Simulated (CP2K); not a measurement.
# NEXAFS of acrylamide from linear-response TDDFT

Wanted: line positions and strengths at the C K edge of acrylamide.

Calculated with CP2K 2026.2; linear-response TDDFT with core-valence separation, all-electron GAPW.

### Step 1. Starting point

Bond lengths: C1–C2 1.339 Å, C2–C3 1.480 Å, C3–N4 1.359 Å, C3–O5 1.222 Å, C1–H6 1.087 Å, C1–H7 1.084 Å, C2–H8 1.082 Å, N4–H9 1.009 Å, N4–H10 1.011 Å. Angles: C1–C2–C3 120.3°, C1–C2–H8 120.9°, C3–C2–H8 118.8°, C2–C1–H6 121.4°, C2–C1–H7 121.0°, H6–C1–H7 117.6°, C2–C3–N4 113.8°, C2–C3–O5 124.1°, N4–C3–O5 122.1°, C3–N4–H9 124.1°, C3–N4–H10 117.1°, H9–N4–H10 118.7°.

### Step 2. Geometry

The start structure is a rough guess, built from the bonding pattern.

run.inp reads:

```
&GLOBAL
  PROJECT mol
  RUN_TYPE GEO_OPT
  PRINT_LEVEL LOW
  PREFERRED_DIAG_LIBRARY SCALAPACK
&END GLOBAL
&MOTION
  &GEO_OPT
    OPTIMIZER BFGS
    MAX_ITER 60
    MAX_FORCE 6.0E-4
    MAX_DR 6.0E-3
    RMS_DR 3.0E-3
  &END GEO_OPT
&END MOTION
&FORCE_EVAL
  &DFT
    BASIS_SET_FILE_NAME BASIS_MOLOPT_UZH
    POTENTIAL_FILE_NAME POTENTIAL_UZH
    CHARGE 0
    &MGRID
      CUTOFF 320
      REL_CUTOFF 40
    &END MGRID
    &SCF
      EPS_SCF 1.0E-6
      MAX_SCF 60
    &END SCF
    &XC
      &XC_FUNCTIONAL PBE
      &END XC_FUNCTIONAL
    &END XC
  &END DFT
  &SUBSYS
    &CELL
      ABC 13 13 13
      PERIODIC XYZ
    &END CELL
    &TOPOLOGY
      &CENTER_COORDINATES
      &END CENTER_COORDINATES
    &END TOPOLOGY
    &COORD
      C    -1.763100   -0.205200    0.369300
      C    -0.555400   -0.405300   -0.172800
      C     0.586700    0.456800    0.206800
      N     1.747800    0.137000   -0.422500
      O     0.515000    1.375800    1.009000
      H    -1.934500    0.586700    1.094200
      H    -2.606900   -0.830200    0.098900
      H    -0.393700   -1.195800   -0.893600
      H     1.842300   -0.614100   -1.089100
      H     2.561800    0.694500   -0.200200
    &END COORD
    &KIND C
      BASIS_SET TZV2P-MOLOPT-PBE-GTH-q4
      POTENTIAL GTH-PBE-q4
    &END KIND
    &KIND N
      BASIS_SET TZV2P-MOLOPT-PBE-GTH-q5
      POTENTIAL GTH-PBE-q5
    &END KIND
    &KIND O
      BASIS_SET TZV2P-MOLOPT-PBE-GTH-q6
      POTENTIAL GTH-PBE-q6
    &END KIND
    &KIND H
      BASIS_SET TZV2P-MOLOPT-PBE-GTH-q1
      POTENTIAL GTH-PBE-q1
    &END KIND
  &END SUBSYS
&END FORCE_EVAL
```

The run is started by

```bash
> OMP_NUM_THREADS=2 cp2k.psmp -i run.inp -o run.out
```

Numbers of over 12 decimals in the logs are rounded to 6 here.

Output:

```text
 [... set-up and first SCF ...]
    17 DIIS/Diag.  0.68E-06    2.0     0.00000057       -46.0004351689 -2.59E-12
  *** SCF run converged in    17 steps ***
  Electronic density on regular grids:        -27.9999999793        0.0000000207
  Core density on regular grids:               27.9999999983       -0.0000000017
  Total charge density on r-space grids:        0.0000000191
  Total charge density g-space grids:           0.0000000191
  Overlap energy of the core charge distribution:               2.53846e-06
[...]
Total charge density on r-space grids:        0.0000000576
  Total charge density g-space grids:           0.0000000576
  Overlap energy of the core charge distribution:               2.24775e-06
  Self energy of the core charge distribution:               -113.415845
  Core Hamiltonian energy:                                     34.150910
  Hartree energy:                                              46.274390
  Exchange-correlation energy:                                -13.011262
  Total energy:                                               -46.001805
 ENERGY| Total FORCE_EVAL ( QS ) energy [hartree]            -46.001805
```

The job ended after 7.9 min (2 threads of Arm Neoverse N1, shared host; peak memory 1.1 GiB).

The optimisation converged. Bond lengths (Å): C1–C2 1.337, C2–C3 1.496, C3–N4 1.376, C3–O5 1.236, C–H 1.089 to 1.093, N–H 1.012 to 1.014.

### Step 3. C K edge, PBEh(45%), aug-cc-pVDZ

One atom of each bonding pattern is excited: C1 (bonded to C and 2 H), C2 (bonded to 2 C and H) and C3 (bonded to C, N and O).

run.inp reads:

```
&GLOBAL
  PROJECT mol
  RUN_TYPE ENERGY
  PRINT_LEVEL LOW
  PREFERRED_DIAG_LIBRARY SCALAPACK
&END GLOBAL
&FORCE_EVAL
  &DFT
    BASIS_SET_FILE_NAME EMSL_BASIS_SETS
    POTENTIAL_FILE_NAME POTENTIAL
    AUTO_BASIS RI_XAS MEDIUM
    CHARGE 0
    &MGRID
      CUTOFF 300
      REL_CUTOFF 50
      NGRIDS 5
    &END MGRID
    &QS
      METHOD GAPW
    &END QS
    &POISSON
      PERIODIC NONE
      PSOLVER WAVELET
    &END POISSON
    &SCF
      SCF_GUESS ATOMIC
      EPS_SCF 1.0E-07
      MAX_SCF 60
    &END SCF
    &XC
      &XC_FUNCTIONAL
        &HYB_GGA_XC_PBEH
          _BETA 0.45
        &END HYB_GGA_XC_PBEH
      &END XC_FUNCTIONAL
      &HF
        FRACTION 0.45
        &MEMORY
          MAX_MEMORY 3600
        &END MEMORY
      &END HF
    &END XC
    &XAS_TDP
      &DONOR_STATES
        DEFINE_EXCITED BY_INDEX
        ATOM_LIST 1 2 3
        STATE_TYPES 1s 1s 1s
        N_SEARCH 5
        LOCALIZE
      &END DONOR_STATES
      TAMM_DANCOFF T
      N_EXCITED 30
      GRID C 150 200
      &KERNEL
        RI_REGION 3
        &XC_FUNCTIONAL
          &HYB_GGA_XC_PBEH
            _BETA 0.45
          &END HYB_GGA_XC_PBEH
        &END XC_FUNCTIONAL
        &EXACT_EXCHANGE
          FRACTION 0.45
        &END EXACT_EXCHANGE
      &END KERNEL
    &END XAS_TDP
    &LOCALIZE
    &END LOCALIZE
  &END DFT
  &SUBSYS
    &CELL
      ABC 14 14 14
      PERIODIC NONE
    &END CELL
    &TOPOLOGY
      &CENTER_COORDINATES
      &END CENTER_COORDINATES
    &END TOPOLOGY
    &COORD
      C    -1.774975   -0.219609    0.375075
      C    -0.567916   -0.407812   -0.167141
      C     0.588799    0.462787    0.208917
      N     1.769234    0.138795   -0.419055
      O     0.509843    1.394337    1.017454
      H    -1.920454    0.579671    1.102974
      H    -2.625964   -0.845085    0.108602
      H    -0.400572   -1.202734   -0.898703
      H     1.832524   -0.601481   -1.106126
      H     2.589481    0.701132   -0.221996
    &END COORD
    &KIND C
      BASIS_SET aug-cc-pVDZ
      POTENTIAL ALL
    &END KIND
    &KIND N
      BASIS_SET aug-cc-pVDZ
      POTENTIAL ALL
    &END KIND
    &KIND O
      BASIS_SET aug-cc-pVDZ
      POTENTIAL ALL
    &END KIND
    &KIND H
      BASIS_SET aug-cc-pVDZ
      POTENTIAL ALL
    &END KIND
  &END SUBSYS
&END FORCE_EVAL
```

Output:

```text
[banner, memory and clock lines left out]
 [... set-up lines ...]
 [... banner ...]
 TOTAL NUMBERS AND MAXIMUM NUMBERS
  Total number of            - Atomic kinds:                                   4
                             - Atoms:                                         10
                             - Shell sets:                                    65
                             - Shells:                                        70
                             - Primitive Cartesian functions:                120
                             - Cartesian basis functions:                    170
                             - Spherical basis functions:                    160
  Maximum angular momentum of the orbital basis functions:                     2
 SCF PARAMETERS         Density guess:                                    ATOMIC
                        max_scf:                                              60
                        max_scf_history:                                       0
                        max_diis:                                              4
                        eps_scf:                                        1.00E-07
                        eps_scf_history:                                0.00E+00
                        eps_diis:                                       1.00E-01
                        eps_eigval:                                     1.00E-05
                        level_shift [a.u.]:                             0.000000
                        Mixing method:                           DIRECT_P_MIXING
                        No outer SCF
 Extrapolation method: initial_guess
 Number of electrons:                                                         38
 Number of occupied orbitals:                                                 19
 Number of molecular orbitals:                                                19
 Number of orbital functions:                                                160
 Number of independent orbital functions:                                    160
 SCF WAVEFUNCTION OPTIMIZATION
  Step     Update method      Time    Convergence         Total energy    Change
     1 P_Mix/Diag. 0.40E+00   17.8     0.70953064      -248.2140680112 -2.48E+02
     2 P_Mix/Diag. 0.40E+00    5.2     0.35655117      -247.5833292308  6.31E-01
     3 P_Mix/Diag. 0.40E+00    5.1     0.21213494      -247.3093604552  2.74E-01
     4 P_Mix/Diag. 0.40E+00    5.1     0.12649427      -247.1859229690  1.23E-01
     5 P_Mix/Diag. 0.40E+00    5.0     0.07511124      -247.1271680314  5.88E-02
     6 DIIS/Diag.  0.36E-02    5.0     0.07648505      -247.0976099391  2.96E-02
     7 DIIS/Diag.  0.11E-02    5.0     0.00159436      -247.0618029690  3.58E-02
     8 DIIS/Diag.  0.87E-03    5.0     0.00396555      -247.0618060970 -3.13E-06
     9 DIIS/Diag.  0.10E-02    5.1     0.00105918      -247.0618083675 -2.27E-06
    10 DIIS/Diag.  0.29E-03    5.0     0.00035557      -247.0618088192 -4.52E-07
    11 DIIS/Diag.  0.69E-04    5.2     0.00003096      -247.0618088749 -5.57E-08
    12 DIIS/Diag.  0.18E-04    5.0     0.00000965      -247.0618088780 -3.11E-09
    13 DIIS/Diag.  0.45E-05    5.0     0.00000389      -247.0618088783 -2.78E-10
    14 DIIS/Diag.  0.31E-05    5.0     0.00000164      -247.0618088783 -2.40E-11
    15 DIIS/Diag.  0.41E-06    5.0     0.00000064      -247.0618088783 -7.30E-12
    16 DIIS/Diag.  0.60E-06    5.2     0.00000026      -247.0618088783  1.99E-13
    17 DIIS/Diag.  0.13E-06    5.3     0.00000010      -247.0618088783  1.71E-13
  *** SCF run converged in    17 steps ***
  Electronic density on regular grids:        -28.6699885239        9.3300114761
  Core density on regular grids:               38.0000000000       -0.0000000000
  Hard and soft densities (Lebedev):         -189.8408100087     -180.5107981726
  Total Rho_soft + Rho1_hard - Rho1_soft      -38.0000003599
  Total charge density (r-space):              -0.0000003599
  Total Rho_soft + Rho0_soft (g-space):        -0.0000004231
  Overlap energy of the core charge distribution:               8.56269e-06
  Self energy of the core charge distribution:               -215.100307
  Core Hamiltonian energy:                                    -33.509628
  Hartree energy:                                              76.057302
  Exchange-correlation energy:                                 -7.928998
  Hartree-Fock Exchange energy:                               -14.447037
  GAPW| Exc from hard and soft atomic rho1:                   -10.945347
  GAPW| local Eh = 1 center integrals:                        -41.187803
  Total energy:                                              -247.061809
  !===========================================================================!
  !                              XAS TDP                                      !
  !    Starting TDDFPT driven X-rays absorption spectroscopy calculations     !
  !===========================================================================!
  # Create and initialize the XAS_TDP environment
 LOCALIZE| The spread relative to a set of orbitals is computed
 LOCALIZE| Orbitals to be localized: Those with index between          1 and        5
 LOCALIZE| Spread defined by the Berry phase operator
 LOCALIZE| Optimal unitary transformation generated by Jacobi algorithm
  XAS_TDP| Reference calculation: Restricted Closed-Shell Kohn-Sham
  XAS_TDP| Tamm-Dancoff Approximation (TDA): On
  XAS_TDP| Transition Dipole Representation: VELOCITY
  XAS_TDP| EPS_PGF_XAS: 1.0E-05 (= EPS_PGF_ORB)
  XAS_TDP| EPS_FILTER: 1.0E-10
  XAS_TDP| Radial Grid(s) Info: Kind,  na,  nr
                                   C, 150, 200
  XAS_TDP| RI Region's Radius:  3.00 Ang
  XAS_TDP| XC Kernel Functional(s) used for the kernel:
 [... set-up lines ...]
  XAS_TDP| Exact Exchange Kernel: Yes
  EXACT_EXCHANGE| Scale: 0.450
  EXACT_EXCHANGE| Potential : Coulomb
  EXACT_EXCHANGE| EPS_SCREENING: 1.0E-08
  XAS_TDP| Overlap matrix occupation:  1.00
  # Localizing core orbitals for better identification
    Spread Functional     sum_in -w_i ln(|z_in|^2)    sum_in w_i(1-|z_in|^2)
                          sum_in w_i(1-|z_in|^2)/n
    Initial Spread (Berry) :                 2.9333128006        2.8677906221
                                             0.5735581244
    Localization by iterative Jacobi rotation
    Localization  for spin   1 converged in      2 iterations
    Spread Functional     sum_in -w_i ln(|z_in|^2)    sum_in w_i(1-|z_in|^2)
                          sum_in w_i(1-|z_in|^2)/n
    Total Spread (Berry) :                   0.4196724278        0.4193252598
                                             0.0838650520
  # Diagonalize localized MOs wrt the KS matrix in the subspace of each excited
    atom for better donor state identification.
  # Assign the relevant subset of the    5  lowest energy MOs to excited atoms
                    Associated    Associated        Distance to   MO spread (Ang^2)
  Spin  MO index    atom index     atom kind    MO center (Ang)   -w_i ln(|z_ij|^2)
     1         3             3             C          7.242E-05           2.755E-02
     1         4             2             C          2.971E-06           2.757E-02
     1         5             1             C          9.856E-06           2.757E-02
  # Integrating the xc kernel on the atomic grids ...
      Excited atom, natoms in RI_REGION:
                 1                    7
                 2                    9
                 3                    9
  # Computing the RI 3-center Coulomb integrals ...
  # Computing the RI 3-center Exchange integrals for batch    1(/   2) of 2 atoms of kind: C
  # Start of calculations for donor state of type 1s for atom   2 of kind C
    The following localized MO(s) have been associated with the donor state(s)
    based on the overlap with the components of a minimal STO basis:
                                             Spin   MO index     overlap(sum)
                                                1          4          0.98728
    The next best overlap for spin 1 is 0.00000 for MO with index    1
    Mulliken population analysis retricted to the associated MO(s) yields:
                                                  Spin  MO index     charge
                                                     1         4      0.987
    Calculations done:
    First singlet XAS excitation energy (eV):                280.862003
  # Start of calculations for donor state of type 1s for atom   3 of kind C
    The following localized MO(s) have been associated with the donor state(s)
    based on the overlap with the components of a minimal STO basis:
                                             Spin   MO index     overlap(sum)
                                                1          3          0.99360
    The next best overlap for spin 1 is 0.00000 for MO with index    1
    Mulliken population analysis retricted to the associated MO(s) yields:
                                                  Spin  MO index     charge
                                                     1         3      0.994
    Calculations done:
    First singlet XAS excitation energy (eV):                283.058332
  # Computing the RI 3-center Exchange integrals for batch    2(/   2) of 1 atoms of kind: C
  # Start of calculations for donor state of type 1s for atom   1 of kind C
    The following localized MO(s) have been associated with the donor state(s)
    based on the overlap with the components of a minimal STO basis:
                                             Spin   MO index     overlap(sum)
                                                1          5          0.98903
    The next best overlap for spin 1 is 0.00000 for MO with index    1
    Mulliken population analysis retricted to the associated MO(s) yields:
                                                  Spin  MO index     charge
                                                     1         5      0.989
    Calculations done:
    First singlet XAS excitation energy (eV):                280.306410
  !===========================================================================!
  !     End of TDDFPT driven X-rays absorption spectroscopy calculations      !
  !===========================================================================!
 ENERGY| Total FORCE_EVAL ( QS ) energy [hartree]           -247.061809
```

The job ended after 2.1 min (2 threads; peak memory 1.9 GiB; 3.6 min of CPU time).

160 basis functions. The leading line of an atom is its first one with 35 % of the strongest within 2.5 eV of its lowest line over the strength cut. The first lines with a strength over 0.0015, states within 0.01 eV together:

| atom | energy (eV) | states | strength, one atom |
| --- | --- | --- | --- |
| C1 (bonded to C and 2 H) | 280.31 | 1 | 0.0539 |
|  | 284.47 | 1 | 0.0085 |
|  | 285.17 | 1 | 0.0027 |
|  | 285.39 | 1 | 0.0118 |
|  | 286.14 | 1 | 0.0069 |
|  | 286.17 | 1 | 0.0037 |
|  | 286.86 | 1 | 0.0048 |
| C2 (bonded to 2 C and H) | 280.86 | 1 | 0.0391 |
|  | 284.19 | 1 | 0.0128 |
|  | 285.21 | 1 | 0.0158 |
|  | 285.30 | 1 | 0.0020 |
|  | 285.54 | 1 | 0.0051 |
|  | 286.20 | 1 | 0.0040 |
|  | 286.73 | 1 | 0.0083 |
| C3 (bonded to C, N and O) | 283.06 | 1 | 0.0623 |
|  | 287.22 | 1 | 0.0177 |
|  | 287.98 | 1 | 0.0016 |
|  | 288.86 | 1 | 0.0019 |
|  | 288.93 | 1 | 0.0025 |
|  | 289.57 | 1 | 0.0036 |
|  | 289.66 | 1 | 0.0032 |

On this uncorrected scale the thresholds (GW2X ionisation energy less its shift, from the run below) lie at C1 286.5, C2 286.5 and C3 289.1 eV; lines above them are discretised continuum.

Broadened with Gaussians of full width 0.5 eV, alike atoms added (oscillator strength per eV; rows of zeros left out):

| E (eV) | sum | C1 | C2 | C3 |
| --- | --- | --- | --- | --- |
| 279.75 | 0.003 | 0.003 | 0.000 | 0.000 |
| 280.00 | 0.036 | 0.036 | 0.000 | 0.000 |
| 280.25 | 0.099 | 0.097 | 0.001 | 0.000 |
| 280.50 | 0.084 | 0.067 | 0.017 | 0.000 |
| 280.75 | 0.075 | 0.012 | 0.064 | 0.000 |
| 281.00 | 0.060 | 0.001 | 0.059 | 0.000 |
| 281.25 | 0.014 | 0.000 | 0.014 | 0.000 |
| 281.50 | 0.001 | 0.000 | 0.001 | 0.000 |
| 282.50 | 0.004 | 0.000 | 0.000 | 0.004 |
| 282.75 | 0.041 | 0.000 | 0.000 | 0.041 |
| 283.00 | 0.112 | 0.000 | 0.000 | 0.112 |
| 283.25 | 0.078 | 0.000 | 0.000 | 0.078 |
| 283.50 | 0.014 | 0.000 | 0.000 | 0.014 |
| 283.75 | 0.003 | 0.000 | 0.003 | 0.001 |
| 284.00 | 0.017 | 0.001 | 0.016 | 0.000 |
| 284.25 | 0.033 | 0.009 | 0.023 | 0.000 |
| 284.50 | 0.024 | 0.016 | 0.009 | 0.000 |
| 284.75 | 0.011 | 0.008 | 0.004 | 0.000 |
| 285.00 | 0.028 | 0.009 | 0.020 | 0.000 |
| 285.25 | 0.059 | 0.023 | 0.036 | 0.000 |
| 285.50 | 0.045 | 0.021 | 0.024 | 0.000 |
| 285.75 | 0.017 | 0.009 | 0.008 | 0.000 |
| 286.00 | 0.022 | 0.016 | 0.006 | 0.000 |
| 286.25 | 0.028 | 0.019 | 0.009 | 0.000 |
| 286.50 | 0.021 | 0.009 | 0.012 | 0.000 |
| 286.75 | 0.034 | 0.012 | 0.018 | 0.003 |
| 287.00 | 0.051 | 0.019 | 0.010 | 0.021 |
| 287.25 | 0.053 | 0.014 | 0.004 | 0.035 |
| 287.50 | 0.037 | 0.011 | 0.011 | 0.015 |
| 287.75 | 0.046 | 0.020 | 0.023 | 0.003 |
| 288.00 | 0.042 | 0.019 | 0.020 | 0.003 |
| 288.25 | 0.021 | 0.007 | 0.013 | 0.002 |
| 288.50 | 0.014 | 0.005 | 0.008 | 0.002 |
| 288.75 | 0.022 | 0.009 | 0.006 | 0.007 |
| 289.00 | 0.023 | 0.012 | 0.003 | 0.008 |
| 289.25 | 0.017 | 0.009 | 0.003 | 0.005 |
| 289.50 | 0.027 | 0.006 | 0.009 | 0.011 |
| 289.75 | 0.035 | 0.004 | 0.017 | 0.013 |
| 290.00 | 0.031 | 0.002 | 0.016 | 0.013 |
| 290.25 | 0.029 | 0.001 | 0.014 | 0.015 |
| 290.50 | 0.029 | 0.000 | 0.007 | 0.022 |
| 290.75 | 0.047 | 0.001 | 0.006 | 0.041 |
| 291.00 | 0.047 | 0.003 | 0.009 | 0.035 |
| 291.25 | 0.031 | 0.008 | 0.007 | 0.017 |
| 291.50 | 0.034 | 0.012 | 0.014 | 0.007 |
| 291.75 | 0.044 | 0.016 | 0.022 | 0.006 |

(Part 1 of 2 ends here.)

[Banner, clock and machine lines of the logs are left out without a mark of their own.]

[Logs are printed without paths, hosts, clocks, repeated set-up lines and the standing remarks that a program may print on its own settings, such as how far it seeks lower states.]

[Hosts, paths, dates, database ids (printed as entryN), source tags and the programs' standing remarks are cut or masked in the printed files.]
